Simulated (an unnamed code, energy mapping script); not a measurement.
## EuS in the rock-salt structure: energy mapping under PBE+U (6.6 eV)

Aim: the exchange couplings of EuS in the rock-salt structure from the energies of a few collinear orders, and the ordering temperature that they give.

Calculated with the unnamed code; PBE with U = 6.6 eV on Eu f; plane waves, collinear spin, no spin–orbit coupling.

Report form: the programs' logs are mostly left out.

### Step 1. The structure

The structure is cubic, space group Fm-3m (No. 225). The conventional cell has a = 5.993 Å, b = 5.993 Å, c = 5.993 Å, α = 90.00°, β = 90.00°, γ = 90.00°. Eu has 6 S at 3.00 Å nearest. Nearest to S lie 6 Eu at 3.00 Å. rocksalt prototype, lattice guessed from radii. Farther neighbours and most contacts between anions are not listed.

This cell was built for the study (rocksalt prototype, lattice guessed from radii), not taken from an experiment; the compound need not form in this structure.

The cell was relaxed beforehand in the unnamed code under PBE with U = 6.9 eV on Eu f, from parallel moments.

The U corrects the self-interaction that lets semilocal functionals spread d and f electrons too far. Its value here is typed, not computed.

### Step 2. Probe run

One run in the crystal's own cell, under PBEsol with U = 6.6 eV on Eu f, shows which elements keep a moment. Transition or f elements with 0.3 μB or more enter the spin model; moments induced on other atoms do not.

The input, input.yaml:

```yaml
crystal:
  lattice:
    - [0.0, 2.996550254, 2.996550254]
    - [2.996550254, 0.0, 2.996550254]
    - [2.996550254, 2.996550254, 0.0]
  atoms:
    - { symbol: Eu, position: [0.0, 0.0, 0.0], spin: 7.0 }
    - { symbol: S, position: [0.5, 0.5, 0.5] }
magnetization:
  spin_polarized: true
kpoints:
  mp_grid: { grid: [7, 7, 7] }
hamiltonian:
  xc: pbesol
  hubbard: { sites: [{ species: Eu, l: f, u_eff: 6.6 }] }
scf:
  occupations: { method: fermi_dirac, width: 0.05 }
output:
  eigenvalues: true
```

Command:

```console
$ dft run input.yaml --threads 1 --pin off --max-ram 3072MiB --backend cpu --events-out ev --progress --plain --runs-dir out
```

Elapsed: 9 s, on 1 thread of Arm Neoverse V2, shared host; peak memory 0.35 GiB.

Spin moment in the sphere by atom:

```csv
atom,spin moment in the sphere (μB)
Eu1,6.87
S2,-0.07
```

The run ends ferromagnetic; Eu carries the moments.

### Step 3. Order 1: parallel, cell A of 4 atoms

The parallel order is the zero of energy for this cell and mesh.

The input, input.yaml:

```yaml
crystal:
  lattice:
    - [0.0, -2.996550254, -2.996550254]
    - [0.0, 2.996550254, -2.996550254]
    - [5.9931005081, 0.0, 0.0]
  atoms:
    - { symbol: Eu, position: [0.5, 0.5, 0.5], spin: 7.0 }
    - { symbol: Eu, position: [0.0, 0.0, 0.0], spin: 7.0 }
    - { symbol: S, position: [0.5, 0.5, 0.0] }
    - { symbol: S, position: [0.0, 0.0, 0.5] }
magnetization:
  spin_polarized: true
kpoints:
  mp_grid: { grid: [6, 6, 5] }
hamiltonian:
  xc: pbe
  hubbard: { sites: [{ species: Eu, l: f, u_eff: 6.6 }] }
scf:
  occupations: { method: fermi_dirac, width: 0.03 }
output:
  eigenvalues: true
  write_density: true
  write_potential: true
  elf: true
  volumetric_format: npy
```

Run time: 46 s. Hardware: 1 thread; peak memory 0.52 GiB.

Spin moment in the sphere by atom:

```csv
atom,spin moment in the sphere (μB)
Eu1,6.87
Eu2,6.87
S3,-0.06
S4,-0.06
```

The run ends ferromagnetic.

Spin density in the ac plane of the conventional cell at fractional y = 0.000, with atoms of Eu and S within 0.2 Å of it.

Ten even steps from '0' (0 e/Å³) to '9' (14 e/Å³), each cell a mean:
```
72000000000000005
10000000000000000
00000000000000000
00000000000000000
00000000000000000
00000000000000000
00000001320000000
00000003961000000
00000002740000000
00000000100000000
00000000000000000
00000000000000000
00000000000000000
00000000000000000
31000000000000002
93000000000000017
```
Columns run along a (6.0 Å), rows up along c (6.0 Å), edges of the conventional cell, whose origin can differ from the input's. Atoms in or near the plane, at fractional coordinates: Eu at (0.50, 0.50), Eu at (0.00, 0.00), S at (0.00, 0.50), S at (0.50, 0.00).

ELF in the ac plane of the conventional cell at fractional y = 0.000, with atoms of Eu and S within 0.2 Å of it. It is the smooth field of the valence electrons, not physical close to the nuclei.

Values, 9 rows by 16 columns, each cell a mean:
```
0.54 0.72 0.58 0.19 0.33 0.77 0.82 0.60 0.49 0.75 0.83 0.56 0.15 0.40 0.71 0.63
0.42 0.32 0.15 0.06 0.18 0.49 0.64 0.69 0.70 0.67 0.58 0.32 0.08 0.09 0.25 0.39
0.53 0.50 0.42 0.22 0.07 0.08 0.16 0.26 0.29 0.21 0.11 0.06 0.13 0.34 0.47 0.53
0.67 0.81 0.82 0.53 0.13 0.31 0.65 0.71 0.67 0.71 0.49 0.14 0.31 0.74 0.83 0.73
0.17 0.62 0.84 0.59 0.18 0.49 0.74 0.42 0.23 0.66 0.67 0.24 0.35 0.80 0.78 0.33
0.79 0.83 0.78 0.48 0.11 0.22 0.54 0.68 0.69 0.62 0.37 0.11 0.28 0.69 0.82 0.81
0.36 0.33 0.26 0.14 0.07 0.11 0.18 0.24 0.26 0.21 0.14 0.08 0.09 0.21 0.30 0.35
0.59 0.48 0.25 0.07 0.23 0.61 0.76 0.80 0.80 0.79 0.71 0.41 0.09 0.14 0.39 0.56
0.36 0.69 0.65 0.22 0.34 0.79 0.80 0.44 0.30 0.67 0.84 0.58 0.17 0.46 0.74 0.50
```
Columns run along a (6.0 Å), rows up along c (6.0 Å), edges of the conventional cell, whose origin can differ from the input's. Atoms in or near the plane, at fractional coordinates: Eu at (0.50, 0.50), Eu at (0.00, 0.00), S at (0.00, 0.50), S at (0.50, 0.00).

### Step 4. Compensated +− start in cell A (4 atoms)

This order reverses 8 of the 12 neighbours at 4.24 Å, 0 of the 6 neighbours at 5.99 Å and 16 of the 24 neighbours at 7.34 Å, counted for an average magnetic atom.

input.yaml, as its differences from that of step 3:

```diff
@@ -7,3 +7,3 @@
     - { symbol: Eu, position: [0.5, 0.5, 0.5], spin: 7.0 }
-    - { symbol: Eu, position: [0.0, 0.0, 0.0], spin: 7.0 }
+    - { symbol: Eu, position: [0.0, 0.0, 0.0], spin: -7.0 }
     - { symbol: S, position: [0.5, 0.5, 0.0] }
```

Elapsed: 57 s, on 1 thread; peak memory 0.52 GiB.

Spin moment in the sphere by atom:

```csv
atom,spin moment in the sphere (μB)
Eu1,6.87
Eu2,-6.87
S3,0.02
S4,-0.02
```

The run ends antiferromagnetic, 5.61 meV a magnetic atom above the parallel order of its cell.

Spin density in the ac plane of the conventional cell at fractional y = 0.000, with atoms of Eu and S within 0.2 Å of it.

Values in e/Å³, 9 rows by 16 columns, each cell a mean:
```
 -6  -2   0   0   0   0   0   0   0   0   0   0   0   0  -1  -4
  0   0   0   0   0   0   0   0   0   0   0   0   0   0   0   0
  0   0   0   0   0   0   0   0   0   0   0   0   0   0   0   0
  0   0   0   0   0   0   0   2   3   1   0   0   0   0   0   0
  0   0   0   0   0   0   1   9  12   4   0   0   0   0   0   0
  0   0   0   0   0   0   0   1   1   0   0   0   0   0   0   0
  0   0   0   0   0   0   0   0   0   0   0   0   0   0   0   0
  0   0   0   0   0   0   0   0   0   0   0   0   0   0   0   0
-10  -3   0   0   0   0   0   0   0   0   0   0   0   0  -1  -7
```
Columns run along a (6.0 Å), rows up along c (6.0 Å), edges of the conventional cell, whose origin can differ from the input's. Atoms in or near the plane, at fractional coordinates: Eu at (0.50, 0.50), Eu at (0.00, 0.00), S at (0.00, 0.50), S at (0.50, 0.00).

ELF in the ac plane of the conventional cell at fractional y = 0.000, with atoms of Eu and S within 0.2 Å of it. It is the smooth field of the valence electrons, not physical close to the nuclei.

Ten even steps from '0' (0.05) to '9' (0.84), each cell a mean:
```
38832797249941685
88511799999840378
54101589998620035
11000123333200001
66520001221001466
99961036775103899
69972278788414997
06972386138615982
27972388368515994
99971158887304999
99741014553002689
33210001110000233
21000256665410012
76301699999830157
78722799679941488
17832896028941683
```
Columns run along a (6.0 Å), rows up along c (6.0 Å), edges of the conventional cell, whose origin can differ from the input's. Atoms in or near the plane, at fractional coordinates: Eu at (0.50, 0.50), Eu at (0.00, 0.00), S at (0.00, 0.50), S at (0.50, 0.00).

### Step 5. Order 3: parallel, cell B of 4 atoms

The parallel order again, as the reference for this cell.

This run holds the same structure in another cell (c 5.993 → 7.340 Å, α 90.0 → 73.2°, β 90.0 → 73.2°, γ 90.0 → 60.0°).

input.yaml, the sections that differ from step 4:

```yaml
crystal:
  lattice:
    - [0.0, -2.996550254, -2.996550254]
    - [-2.996550254, 0.0, -2.996550254]
    - [2.996550254, 2.996550254, -5.9931005081]
  atoms:
    - { symbol: Eu, position: [0.5, 0.5, 0.5], spin: 7.0 }
    - { symbol: Eu, position: [0.0, 0.0, 0.0], spin: 7.0 }
    - { symbol: S, position: [0.75, 0.75, 0.75] }
    - { symbol: S, position: [0.25, 0.25, 0.25] }
kpoints:
  mp_grid: { grid: [7, 7, 7] }
output:
  eigenvalues: true
# magnetization, hamiltonian, scf: as in step 4
```

The job ended after 67 s (1 thread; peak memory 0.61 GiB).

The run ends ferromagnetic. For each magnetic atom its energy differs from the parallel run of the first cell by -0.20 meV, an error that one common reference would have brought in.

### Step 6. Compensated +− start in cell B (4 atoms)

This order reverses 6 of the 12 neighbours at 4.24 Å, 6 of the 6 neighbours at 5.99 Å and 12 of the 24 neighbours at 7.34 Å, counted for an average magnetic atom.

input.yaml, as its differences from that of step 5:

```diff
@@ -7,3 +7,3 @@
     - { symbol: Eu, position: [0.5, 0.5, 0.5], spin: 7.0 }
-    - { symbol: Eu, position: [0.0, 0.0, 0.0], spin: 7.0 }
+    - { symbol: Eu, position: [0.0, 0.0, 0.0], spin: -7.0 }
     - { symbol: S, position: [0.75, 0.75, 0.75] }
```

Run time: 67 s. Hardware: 1 thread; peak memory 0.61 GiB.

The run ends antiferromagnetic, 2.68 meV a magnetic atom above the parallel order of its cell.

### Step 7. Parallel start in cell C (6 atoms)

A new cell needs its own zero of energy.

input.yaml, the sections that differ from step 6:

```yaml
crystal:
  lattice:
    - [0.0, -2.996550254, -2.996550254]
    - [-5.9931005081, 0.0, 0.0]
    - [2.996550254, 5.9931005081, -2.996550254]
  atoms:
    - { symbol: Eu, position: [0.666666667, 0.666666667, 0.333333333], spin: 7.0 }
    - { symbol: Eu, position: [0.333333333, 0.333333333, 0.666666667], spin: 7.0 }
    - { symbol: Eu, position: [0.0, 0.0, 0.0], spin: 7.0 }
    - { symbol: S, position: [0.666666667, 0.166666667, 0.333333333] }
    - { symbol: S, position: [0.333333333, 0.833333333, 0.666666667] }
    - { symbol: S, position: [0.0, 0.5, 0.0] }
# magnetization, kpoints, hamiltonian, scf, output: as in step 6
```

The job ended after 4.2 min (1 thread; peak memory 1.2 GiB).

The run ends ferromagnetic. For each magnetic atom its energy differs from the parallel run of the first cell by -0.32 meV, an error that one common reference would have brought in.

### Step 8. Run 6 (uncompensated ++−; cell C, 6 atoms)

This order reverses 6.67 of the 12 neighbours at 4.24 Å, 2.67 of the 6 neighbours at 5.99 Å and 8 of the 24 neighbours at 7.34 Å, counted for an average magnetic atom.

input.yaml, as its differences from that of step 7:

```diff
@@ -8,3 +8,3 @@
     - { symbol: Eu, position: [0.333333333, 0.333333333, 0.666666667], spin: 7.0 }
-    - { symbol: Eu, position: [0.0, 0.0, 0.0], spin: 7.0 }
+    - { symbol: Eu, position: [0.0, 0.0, 0.0], spin: -7.0 }
     - { symbol: S, position: [0.666666667, 0.166666667, 0.333333333] }
```

Elapsed: 4.3 min, on 1 thread; peak memory 1.2 GiB.

The run ends ferrimagnetic, 4.04 meV a magnetic atom above the parallel order of its cell.

### Step 9. Run 7 (parallel; cell D, 6 atoms)

This run holds the same structure in another cell (b 5.993 → 4.238 Å, c 7.340 → 10.380 Å, α 114.1 → 90.0°, β 106.8 → 90.0°, γ 90.0 → 120.0°).

input.yaml, the sections that differ from step 8:

```yaml
crystal:
  lattice:
    - [0.0, 2.996550254, 2.996550254]
    - [-2.996550254, 0.0, -2.996550254]
    - [-5.9931005081, -5.9931005081, 5.9931005081]
  atoms:
    - { symbol: Eu, position: [0.0, 0.0, 0.0], spin: 7.0 }
    - { symbol: Eu, position: [0.333333333, 0.666666667, 0.666666667], spin: 7.0 }
    - { symbol: Eu, position: [0.666666667, 0.333333333, 0.333333333], spin: 7.0 }
    - { symbol: S, position: [0.666666667, 0.333333333, 0.833333333] }
    - { symbol: S, position: [0.0, 0.0, 0.5] }
    - { symbol: S, position: [0.333333333, 0.666666667, 0.166666667] }
kpoints:
  mp_grid: { grid: [7, 7, 3] }
# magnetization, hamiltonian, scf, output: as in step 8
```

The job ended after 81 s (1 thread; peak memory 0.63 GiB).

The run ends ferromagnetic. For each magnetic atom its energy differs from the parallel run of the first cell by -0.22 meV, an error that one common reference would have brought in.

### Step 10. Order 8: uncompensated ++−, cell D of 6 atoms

This order reverses 4 of the 12 neighbours at 4.24 Å, 4 of the 6 neighbours at 5.99 Å and 12 of the 24 neighbours at 7.34 Å, counted for an average magnetic atom.

input.yaml, as its differences from that of step 9:

```diff
@@ -8,3 +8,3 @@
     - { symbol: Eu, position: [0.333333333, 0.666666667, 0.666666667], spin: 7.0 }
-    - { symbol: Eu, position: [0.666666667, 0.333333333, 0.333333333], spin: 7.0 }
+    - { symbol: Eu, position: [0.666666667, 0.333333333, 0.333333333], spin: -7.0 }
     - { symbol: S, position: [0.666666667, 0.333333333, 0.833333333] }
```

Wall time 91 s (1 thread); peak memory 0.63 GiB.

The run ends ferrimagnetic, 1.81 meV a magnetic atom above the parallel order of its cell.

### Step 11. Mapping onto a Heisenberg model

Each energy difference is a sum of couplings weighted by the pairs that the order reverses. A few near shells are fitted to the differences by least squares. Energies are those extrapolated to zero occupation width, not the free energies F.

The orders side by side; each is measured from the parallel order in the same cell and on the same mesh:

```csv
order,atoms,energy (meV a magnetic atom),moments (μB),moments kept as typed,"opposed neighbours at 4.24, 5.99, 7.34 Å"
parallel in cell A,4,0.00,6.87,yes,"0, 0, 0"
compensated +− in cell A,4,5.61,6.87,yes,"8, 0, 16"
parallel in cell B,4,0.00,6.87,yes,"0, 0, 0"
compensated +− in cell B,4,2.68,6.88,yes,"6, 6, 12"
parallel in cell C,6,0.00,6.87,yes,"0, 0, 0"
uncompensated ++− in cell C,6,4.04,6.87,yes,"6.67, 2.67, 8"
parallel in cell D,6,0.00,6.87,yes,"0, 0, 0"
uncompensated ++− in cell D,6,1.81,6.87,yes,"4, 4, 12"
```

Fitted to E = −Σ J e·e over ordered pairs of unit vectors (J > 0 favours parallel moments):

```csv
pair,distance (Å),neighbours,J (meV)
Eu–Eu,4.24,12,0.355
Eu–Eu,5.99,6,-0.126
Eu–Eu,7.34,24,-0.00166
```

Adding the shell at 8.48 Å gives 0.35, -0.13, -5.4e-4 and 0.0029 meV and a mean-field temperature of 26.9 K, an exact solve that tests nothing.

In mean field these couplings order at 26.8 K, at q = 0 (the pattern repeats with the chemical cell).

### Step 12. Summary of results

```
lowest order tried                    : parallel
largest fitted value, Eu–Eu at 4.24 Å : 0.355 meV
ordering temperature, mean field      : 26.8 K
```

In words: Of the orders tried, EuS in the rock-salt structure prefers parallel moments under PBE+U (6.6 eV), and mean field puts its ordering at 26.8 K, an upper bound that frustration can make several times too high. The largest fitted coupling is the Eu–Eu pair at 4.24 Å, ferromagnetic at 0.35 meV, across a ligand at about 90°. The orders also reverse pairs at 8.48 Å, which are not fitted, so the fitted values hold their part too. With 4 differences for 3 couplings the fit misses by 0.019 meV at most, a small part of the spread. Moments change by under 0.1 % against the parallel run of the same cell, so their size stays put. The cell was built from a prototype and relaxed; a distortion that needs a larger cell, or another structure that the compound may prefer, is not captured.

14 further runs of the session are left out of this account and of its counts and ranges: runs hit by known faults of a program or its files, repeats, responses too ill-conditioned to give a U, cells squeezed past sense, harmless faults, or fits whose shells could not be counted again from the structure.

[Logs and program files are shortened in this print: banners, set-up blocks, solver, clock and traceback lines can be left out without a mark of their own.]

[Logs are printed without paths, hosts, clocks, repeated set-up lines and the standing remarks that a program may print on its own settings, such as how far it seeks lower states.]

[Hosts, paths, dates, database ids (printed as entryN), source tags and the programs' standing remarks are cut or masked in the printed files.]

[Where a cell is said to come from a database of computed structures, the database is the Materials Project.]
